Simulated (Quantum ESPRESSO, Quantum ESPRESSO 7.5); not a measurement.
## 1T-CaI2, 1 layer: k-mesh convergence

Wanted: the cheapest sound input for 1T-CaI2, 1 layer, from a series that sets result against time.

Program: Quantum ESPRESSO 7.5. Level of theory: plane-wave DFT, PBE, GBRV ultrasoft pseudopotentials. Results are calculated unless marked as measured.

### Step 1. The structure

The cell holds 3 atoms: 2 I and 1 Ca. Cell: a = 4.550 Å, b = 4.550 Å, c = 20.224 Å, α = 90.0°, β = 90.0°, γ = 120.0°. It derives from CaI2. Vacuum lies along c.

As a file:

```cif
data_structure
_symmetry_space_group_name_H-M 'P 1'
_symmetry_Int_Tables_number 1
_cell_length_a 4.5500
_cell_length_b 4.5500
_cell_length_c 20.2236
_cell_angle_alpha 90.000
_cell_angle_beta 90.000
_cell_angle_gamma 120.000
_cell_volume 362.59
loop_
_atom_site_label
_atom_site_type_symbol
_atom_site_fract_x
_atom_site_fract_y
_atom_site_fract_z
_atom_site_occupancy
I1 I 0.66667 0.33333 0.92030 1
Ca2 Ca 0.00000 0.00000 0.00000 1
I3 I 0.33333 0.66667 0.07970 1
```

This sheet is a model structure: its symmetry is held, and its stability is not tested here.

### Step 2. Self-consistent run: 16×16×1 points

The first run is the reference of the series.

Input file c0.in:

```
&control
  prefix = 'c0'
  outdir = './out'
  pseudo_dir = './pseudo'
  calculation = 'scf'
  tprnfor = .true.
/
&system
  ibrav = 0
  nat = 3
  ntyp = 2
  ecutwfc = 40
  ecutrho = 200
  occupations = 'smearing'
  smearing = 'fd'
  degauss = 0.004
  assume_isolated = 'esm'
  esm_bc = 'bc1'
/
&electrons
  conv_thr = 1e-07
  mixing_beta = 0.4
  electron_maxstep = 120
  mixing_mode = 'local-TF'
/
ATOMIC_SPECIES
  I   126.9045  i_pbe_v1.uspp.F.UPF
  Ca  40.0780  ca_pbe_v1.uspp.F.UPF
CELL_PARAMETERS angstrom
  4.55000000000000 0.00000000000000 0.00000000000000
  -2.27500000000000 3.94041558721920 0.00000000000000
  0.00000000000000 0.00000000000000 20.22359468089068
ATOMIC_POSITIONS crystal
  I   0.666666666667 0.333333333333 -0.079698855019
  Ca  0.000000000000 0.000000000000 0.000000000000
  I   0.333333333333 0.666666666667 0.079698855019
K_POINTS automatic
  16 16 1 0 0 0
```

On the command line:

```sh
$ OMP_NUM_THREADS=1 mpirun -n 4 pw.x -nk 4 -in c0.in > c0.out
```

Log:

```text
Program PWSCF v.7.5 starts
[citation notice left out]

     Parallel version (MPI & OpenMP), running on       4 processor cores
     Number of MPI processes:                 4
     Threads/MPI process:                     1

     MPI processes distributed on     1 nodes
[...]
Current dimensions of program PWSCF are:
     Max number of different atomic species (ntypx) = 10
     Max number of k-points (npk) =  40000
     Max angular momentum in pseudopotentials (lmaxx) =  4
     Message from routine setup:
     using ibrav=0 with symmetry is DISCOURAGED, use correct ibrav instead

     K-points division:     npool     =       4
     Subspace diagonalization in iterative solution of the eigenvalue problem:
     a serial algorithm will be used

     G-vector sticks info
     --------------------
     sticks:   dense  smooth     PW     G-vecs:    dense   smooth      PW
     Sum        1027     817    241               117155    83721   12887

     Using Slab Decomposition

     bravais-lattice index     =            0
     lattice parameter (alat)  =       8.5983  a.u.
     unit-cell volume          =    2446.8558 (a.u.)^3
     number of atoms/cell      =            3
     number of atomic types    =            2
     number of electrons       =        24.00
     number of Kohn-Sham states=           16
     kinetic-energy cutoff     =      40.0000  Ry
     charge density cutoff     =     200.0000  Ry
     scf convergence threshold =      1.0E-07
     mixing beta               =       0.4000
     number of iterations used =            8  local-TF  mixing
     Exchange-correlation= SLA  PW   PBE  PBE
                           (   1   4   3   4   0   0   0)

     Effective Screening Medium Method
     =================================
     Boundary Conditions: Vacuum-Slab-Vacuum
     total charge in unit cell        =   0.0000
     grid points for fit at edges     =        4

     celldm(1)=   8.598254  celldm(2)=   0.000000  celldm(3)=   0.000000
     celldm(4)=   0.000000  celldm(5)=   0.000000  celldm(6)=   0.000000

     crystal axes: (cart. coord. in units of alat)
               a(1) = (   1.000000   0.000000   0.000000 )
               a(2) = (  -0.500000   0.866025   0.000000 )
               a(3) = (   0.000000   0.000000   4.444746 )

     reciprocal axes: (cart. coord. in units 2 pi/alat)
               b(1) = (  1.000000  0.577350 -0.000000 )
               b(2) = (  0.000000  1.154701  0.000000 )
               b(3) = (  0.000000 -0.000000  0.224985 )

     PseudoPot. # 1 for I  read from file:
     ./pseudo/i_pbe_v1.uspp.F.UPF
     Pseudo is Ultrasoft + core correction, Zval =  7.0
     Generated by new atomic code, or converted to UPF format
     Using radial grid of  893 points,  6 beta functions with:
                l(1) =   0
                l(2) =   0
                l(3) =   1
                l(4) =   1
                l(5) =   2
                l(6) =   2
     Q(r) pseudized with  8 coefficients,  rinner =    1.500   1.500   1.500
                                                       1.500   1.500

     PseudoPot. # 2 for Ca read from file:
     ./pseudo/ca_pbe_v1.uspp.F.UPF
     Pseudo is Ultrasoft + core correction, Zval = 10.0
     Generated by new atomic code, or converted to UPF format
     Using radial grid of  845 points,  6 beta functions with:
                l(1) =   0
                l(2) =   0
                l(3) =   1
                l(4) =   1
                l(5) =   2
                l(6) =   2
     Q(r) pseudized with  8 coefficients,  rinner =    1.500   1.500   1.500
                                                       1.500   1.500

     atomic species   valence    mass     pseudopotential
     I                 7.00   126.90450     I ( 1.00)
     Ca               10.00    40.07800     Ca( 1.00)

     12 Sym. Ops., with inversion, found

   Cartesian axes

     site n.     atom                  positions (alat units)
         1        I      tau(   1) = (   0.5000000   0.2886751  -0.3542412  )
         2        Ca     tau(   2) = (   0.0000000   0.0000000   0.0000000  )
         3        I      tau(   3) = (  -0.0000000   0.5773503   0.3542412  )

     number of k points=    30  Fermi-Dirac smearing, width (Ry)=  0.0040
                       cart. coord. in units 2pi/alat
        k(    1) = (   0.0000000   0.0000000   0.0000000), wk =   0.0078125
        k(    2) = (   0.0000000   0.0721688   0.0000000), wk =   0.0468750
        k(    3) = (   0.0000000   0.1443376   0.0000000), wk =   0.0468750
        k(    4) = (   0.0000000   0.2165064   0.0000000), wk =   0.0468750
        k(    5) = (   0.0000000   0.2886751   0.0000000), wk =   0.0468750
        k(    6) = (   0.0000000   0.3608439   0.0000000), wk =   0.0468750
        k(    7) = (   0.0000000   0.4330127   0.0000000), wk =   0.0468750
        k(    8) = (   0.0000000   0.5051815   0.0000000), wk =   0.0468750
        k(    9) = (   0.0000000  -0.5773503   0.0000000), wk =   0.0234375
        k(   10) = (   0.0625000   0.1082532   0.0000000), wk =   0.0468750
[...]
k(   30) = (   0.3125000   0.5412659   0.0000000), wk =   0.0468750

     Dense  grid:   117155 G-vectors     FFT dimensions: (  40,  40, 180)

     Smooth grid:    83721 G-vectors     FFT dimensions: (  36,  36, 160)

     Estimated max dynamical RAM per process >     191.47 MB

     Estimated total dynamical RAM >     680.09 MB

     Check: negative core charge=   -0.000002

     Initial potential from superposition of free atoms

     starting charge      23.9943, renormalised to      24.0000

     negative rho (up, down):  1.241E-04 0.000E+00
     Starting wfcs are   18 randomized atomic wfcs

     total cpu time spent up to now is        4.6 secs

     per-process dynamical memory:    93.9 Mb

     Self-consistent Calculation

     iteration #  1     ecut=    40.00 Ry     beta= 0.40
     Davidson diagonalization with overlap
     ethr =  1.00E-02,  avg # of iterations =  1.0

     Threshold (ethr) on eigenvalues was too large:
     Diagonalizing with lowered threshold

     Davidson diagonalization with overlap
     ethr =  1.36E-04,  avg # of iterations = 12.5

     negative rho (up, down):  1.404E-07 0.000E+00

     total cpu time spent up to now is       11.5 secs

     total energy              =    -206.58391135 Ry
     estimated scf accuracy    <       0.03114897 Ry

     iteration #  2     ecut=    40.00 Ry     beta= 0.40
[...]
total energy              =    -206.57927504 Ry
     estimated scf accuracy    <       0.02096417 Ry

     iteration #  3     ecut=    40.00 Ry     beta= 0.40
[...]
total energy              =    -206.58105649 Ry
     estimated scf accuracy    <       0.00358235 Ry

     iteration #  4     ecut=    40.00 Ry     beta= 0.40
[...]
c_bands:  1 eigenvalues not converged
     c_bands:  1 eigenvalues not converged
     c_bands:  1 eigenvalues not converged
     c_bands:  1 eigenvalues not converged
[...]
total energy              =    -206.58480958 Ry
     estimated scf accuracy    <       0.00160700 Ry

     iteration #  5     ecut=    40.00 Ry     beta= 0.40
[...]
total energy              =    -206.58445754 Ry
     estimated scf accuracy    <       0.00155790 Ry

     iteration #  6     ecut=    40.00 Ry     beta= 0.40
[...]
total energy              =    -206.58537852 Ry
     estimated scf accuracy    <       0.00089994 Ry

     iteration #  7     ecut=    40.00 Ry     beta= 0.40
[...]
c_bands:  1 eigenvalues not converged
[...]
total energy              =    -206.58595719 Ry
     estimated scf accuracy    <       0.00312969 Ry

     iteration #  8     ecut=    40.00 Ry     beta= 0.40
[...]
total energy              =    -206.58593948 Ry
     estimated scf accuracy    <       0.00307463 Ry

     iteration #  9     ecut=    40.00 Ry     beta= 0.40
[...]
total energy              =    -206.58556779 Ry
     estimated scf accuracy    <       0.00306946 Ry

     iteration # 10     ecut=    40.00 Ry     beta= 0.40
[...]
negative rho (up, down):  2.638E-07 0.000E+00

[...]
total energy              =    -206.58380970 Ry
     estimated scf accuracy    <       0.00249737 Ry

     iteration # 11     ecut=    40.00 Ry     beta= 0.40
[...]
negative rho (up, down):  6.939E-06 0.000E+00

[...]
total energy              =    -206.58578721 Ry
     estimated scf accuracy    <       0.00055401 Ry

     iteration # 12     ecut=    40.00 Ry     beta= 0.40
[...]
c_bands:  2 eigenvalues not converged
     c_bands:  1 eigenvalues not converged
     c_bands:  1 eigenvalues not converged
[...]
negative rho (up, down):  9.576E-07 0.000E+00

[...]
total energy              =    -206.58383681 Ry
     estimated scf accuracy    <       0.00463622 Ry

     iteration # 13     ecut=    40.00 Ry     beta= 0.40
[...]
negative rho (up, down):  1.997E-04 0.000E+00

[...]
total energy              =    -206.58443462 Ry
     estimated scf accuracy    <       0.00011271 Ry

     iteration # 14     ecut=    40.00 Ry     beta= 0.40
[...]
negative rho (up, down):  9.609E-05 0.000E+00

[...]
total energy              =    -206.58437523 Ry
     estimated scf accuracy    <       0.00031396 Ry

[...]
iteration # 18     ecut=    40.00 Ry     beta= 0.40
[...]
negative rho (up, down):  6.741E-05 0.000E+00

[...]
total energy              =    -206.58440406 Ry
     estimated scf accuracy    <       0.00000011 Ry

     iteration # 19     ecut=    40.00 Ry     beta= 0.40
[...]
negative rho (up, down):  6.685E-05 0.000E+00

[...]
total energy              =    -206.58440624 Ry
     estimated scf accuracy    <       0.00000094 Ry

     iteration # 20     ecut=    40.00 Ry     beta= 0.40
[...]
negative rho (up, down):  9.012E-05 0.000E+00

[...]
total energy              =    -206.58439956 Ry
     estimated scf accuracy    <       0.00000347 Ry

     iteration # 21     ecut=    40.00 Ry     beta= 0.40
[...]
negative rho (up, down):  9.567E-05 0.000E+00

[...]
total energy              =    -206.58440205 Ry
     estimated scf accuracy    <       0.00000073 Ry

     iteration # 22     ecut=    40.00 Ry     beta= 0.40
[...]
negative rho (up, down):  9.323E-05 0.000E+00

[...]
total energy              =    -206.58440169 Ry
     estimated scf accuracy    <       0.00000338 Ry

     iteration # 23     ecut=    40.00 Ry     beta= 0.40
[...]
negative rho (up, down):  8.990E-05 0.000E+00

[...]
total energy              =    -206.58440125 Ry
     estimated scf accuracy    <       0.00000186 Ry

     iteration # 24     ecut=    40.00 Ry     beta= 0.40
[...]
negative rho (up, down):  9.122E-05 0.000E+00

[...]
total energy              =    -206.58440087 Ry
     estimated scf accuracy    <       0.00000042 Ry

     iteration # 25     ecut=    40.00 Ry     beta= 0.40
[...]
negative rho (up, down):  9.724E-05 0.000E+00

[...]
End of self-consistent calculation

          k = 0.0000 0.0000 0.0000 ( 10451 PWs)   bands (ev):

   -46.1650 -27.2114 -27.1663 -27.1663 -17.9026 -17.4454  -8.6242  -7.6065
    -7.6065  -6.8906  -6.7648  -6.7648  -2.1214  -2.0457  -2.0456  -1.3197

          k = 0.0000 0.0722 0.0000 ( 10461 PWs)   bands (ev):

   -46.1650 -27.2109 -27.1680 -27.1666 -17.8897 -17.4449  -8.6087  -7.6812
    -7.6069  -6.8613  -6.8476  -6.7907  -2.1001  -2.0010  -1.9912  -1.2966

          k = 0.0000 0.1443 0.0000 ( 10475 PWs)   bands (ev):

   -46.1648 -27.2097 -27.1726 -27.1675 -17.8526 -17.4437  -8.5675  -7.8513
    -7.6077  -7.1037  -6.8628  -6.7760  -2.1894  -1.8774  -1.7206  -1.2781

          k = 0.0000 0.2165 0.0000 ( 10493 PWs)   bands (ev):

   -46.1645 -27.2077 -27.1794 -27.1687 -17.7957 -17.4423  -8.5213  -8.0499
    -7.6077  -7.3886  -6.9667  -6.7443  -2.3007  -1.7025  -1.4784  -1.2826

          k = 0.0000 0.2887 0.0000 ( 10503 PWs)   bands (ev):

   -46.1642 -27.2056 -27.1873 -27.1702 -17.7261 -17.4418  -8.5231  -8.2383
    -7.6049  -7.5992  -7.0852  -6.7776  -2.4163  -1.5132  -1.3498  -1.1732

          k = 0.0000 0.3608 0.0000 ( 10455 PWs)   bands (ev):

   -46.1639 -27.2039 -27.1947 -27.1717 -17.6526 -17.4436  -8.6491  -8.3605
    -7.6578  -7.5965  -7.2029  -6.8700  -2.5211  -1.3428  -1.2807  -0.9505

[...]
the Fermi energy is    -4.1873 ev

!    total energy              =    -206.58440049 Ry
     estimated scf accuracy    <       0.00000003 Ry
     smearing contrib. (-TS)   =      -0.00000000 Ry
     internal energy E=F+TS    =    -206.58440049 Ry

     The total energy is F=E-TS. E is the sum of the following terms:
     one-electron contribution =     299.16581393 Ry
     hartree contribution      =    -150.91981793 Ry
     xc contribution           =    -108.82967869 Ry
     ewald contribution        =    -246.00071781 Ry

     convergence has been achieved in  25 iterations

     negative rho (up, down):  9.724E-05 0.000E+00

     Forces acting on atoms (cartesian axes, Ry/au):

     atom    1 type  1   force =     0.00000000    0.00000000   -0.02089090
     atom    2 type  2   force =     0.00000000    0.00000000    0.00000000
     atom    3 type  1   force =    -0.00000000   -0.00000000    0.02089090

     Total force =     0.029544     Total SCF correction =     0.000422

[...]
=------------------------------------------------------------------------------=
   JOB DONE.
=------------------------------------------------------------------------------=
[...]
```

Run time: 1.8 min. Hardware: 4 MPI ranks of AMD EPYC 7R43, shared host; peak memory 0.87 GiB.

This step gave:

- free energy: -2810.7240 eV
- Fermi energy: -4.187 eV
- valence top, on the run's zero: -6.743 eV
- conduction bottom, on the run's zero: -2.668 eV
- gap by band count: 4.075 eV
- vacuum line at the lower end of the cell, over the valence top: 6.743 eV
- vacuum line at the upper end of the cell, over the valence top: 6.743 eV

Electrostatic potential energy of an electron; zero at the highest filled level of the SCF mesh. The potential energy, planar mean by z:

```tsv
z (Å)	potential energy, planar mean (eV)
-10	6.74
-9	6.74
-8	6.74
-7	6.74
-6	6.74
-5	6.74
-4	6.70
-3	5.98
-2	-4.37
-1	-3.37
0	-5.50
1	-3.37
2	-4.37
3	5.98
4	6.70
5	6.74
6	6.74
7	6.74
8	6.74
9	6.74
10	6.74
```

The program's own clock; routines nest. Time by routine:

```tsv
routine	wall time (s)	calls
PWSCF	107	1
electrons	101.6	1
c_bands	65.73	26
cegterg	53.58	208
h_psi	41.61	1736
vloc_psi	35.42	1736
fftw	34.16	30032
sum_band	14.03	26
mix_rho	10.55	26
newd	8.17	26
ffts	5.5	2640
init_run	4.19	1
calbec	3.96	1976
v_of_rho	3.31	26
```

The vacuum levels are read from the outermost 0.7 Å of the cell on either side.

The run needed 25 iterations to bring the estimated error under 1e-07 Ry; the largest force on any atom, held or free, is 0.54 eV/Å.

Inside the slab this potential holds the local part of the pseudopotentials, which can be repulsive at the nuclei; only its value in the vacuum has a meaning of its own.

### Step 3. Self-consistent run: 12×12×1 points

c1.in is the input of step 2 with these lines changed:

```diff
@@ -1,3 +1,3 @@
 &control
-  prefix = 'c0'
+  prefix = 'c1'
   outdir = './out'
@@ -37,2 +37,2 @@
 K_POINTS automatic
-  16 16 1 0 0 0
+  12 12 1 0 0 0
```

On the command line:

```sh
$ OMP_NUM_THREADS=1 mpirun -n 4 pw.x -nk 4 -in c1.in > c1.out
```

Log:

```text
[banner, memory and clock lines left out]
Program PWSCF v.7.5 starts
[...]
Message from routine setup:
[...]
number of electrons       =        24.00
     number of Kohn-Sham states=           16
     kinetic-energy cutoff     =      40.0000  Ry
     charge density cutoff     =     200.0000  Ry
[...]
number of k points=    19  Fermi-Dirac smearing, width (Ry)=  0.0040
[...]
Dense  grid:   117155 G-vectors     FFT dimensions: (  40,  40, 180)
[...]
negative rho (up, down):  1.241E-04 0.000E+00
     Starting wfcs are   18 randomized atomic wfcs
[...]
negative rho (up, down):  1.392E-07 0.000E+00
[...]
estimated scf accuracy    <       0.03108133 Ry
[...]
estimated scf accuracy    <       0.02091989 Ry
[...]
estimated scf accuracy    <       0.00356677 Ry
[...]
estimated scf accuracy    <       0.00149994 Ry
[...]
estimated scf accuracy    <       0.00149852 Ry
[...]
estimated scf accuracy    <       0.00081207 Ry
[...]
estimated scf accuracy    <       0.00443934 Ry
[...]
estimated scf accuracy    <       0.00416033 Ry
[...]
estimated scf accuracy    <       0.00428383 Ry
[...]
negative rho (up, down):  9.387E-07 0.000E+00
[...]
estimated scf accuracy    <       0.00359892 Ry
[...]
negative rho (up, down):  5.117E-07 0.000E+00
[...]
estimated scf accuracy    <       0.00054596 Ry
[...]
estimated scf accuracy    <       0.00020867 Ry
[...]
negative rho (up, down):  2.445E-05 0.000E+00
[...]
estimated scf accuracy    <       0.00012674 Ry
[...]
negative rho (up, down):  3.960E-05 0.000E+00
[...]
estimated scf accuracy    <       0.00075476 Ry
[...]
negative rho (up, down):  4.203E-05 0.000E+00
[...]
estimated scf accuracy    <       0.00022436 Ry
[...]
negative rho (up, down):  2.294E-05 0.000E+00
[...]
estimated scf accuracy    <       0.00010812 Ry
[...]
negative rho (up, down):  3.724E-04 0.000E+00
[...]
estimated scf accuracy    <       0.00003534 Ry
[...]
negative rho (up, down):  4.881E-04 0.000E+00
[...]
estimated scf accuracy    <       0.00000717 Ry
[...]
negative rho (up, down):  1.183E-04 0.000E+00
[...]
estimated scf accuracy    <       0.00000111 Ry
[...]
negative rho (up, down):  1.095E-04 0.000E+00
[...]
estimated scf accuracy    <       0.00000302 Ry
[...]
negative rho (up, down):  9.736E-05 0.000E+00
[...]
the Fermi energy is    -4.1801 ev
!    total energy              =    -206.58440034 Ry
     estimated scf accuracy    <       0.00000006 Ry
     smearing contrib. (-TS)   =      -0.00000000 Ry
     internal energy E=F+TS    =    -206.58440034 Ry
[...]
one-electron contribution =     299.16400618 Ry
     hartree contribution      =    -150.91755879 Ry
     xc contribution           =    -108.83012991 Ry
     ewald contribution        =    -246.00071781 Ry
     convergence has been achieved in  21 iterations
     negative rho (up, down):  9.736E-05 0.000E+00
[...]
Total force =     0.029187     Total SCF correction =     0.000110
[...]
```

Wall time 55 s (4 MPI ranks); peak memory 0.84 GiB.

Numbers from this step:

| Property | Result |
| --- | --- |
| Fermi energy | -4.180 eV |
| valence top, on the run's zero | -6.745 eV |
| conduction bottom, on the run's zero | -2.666 eV |
| gap by band count | 4.079 eV |
| vacuum line at the lower end of the cell, over the valence top | 6.745 eV |
| vacuum line at the upper end of the cell, over the valence top | 6.745 eV |

The program's own clock; routines nest. Time by routine:

```tsv
routine	wall time (s)	calls
PWSCF	54.35	1
electrons	49.92	1
c_bands	25.22	22
cegterg	19.01	110
h_psi	15.14	742
vloc_psi	12.81	742
fftw	12.64	13394
sum_band	8.83	22
mix_rho	6.96	22
newd	6.65	22
ffts	3.73	2046
init_run	3.44	1
v_of_rho	2.42	22
calbec	1.54	872
```

Counted from each run's own zero (the valence top), the vacuum level differs from the first run's by +2 meV.

[end of part 1 of 2]

[Logs are printed without paths, hosts, clocks, repeated set-up lines and the standing remarks that a program may print on its own settings, such as how far it seeks lower states.]

[Hosts, paths, dates, database ids (printed as entryN), source tags and the programs' standing remarks are cut or masked in the printed files.]

[Maps of the electrostatic potential energy from the unnamed code leave out the sawtooth potential of an applied field or a dipole correction, so their vacuum need not be flat; planar profiles and work functions include it.]
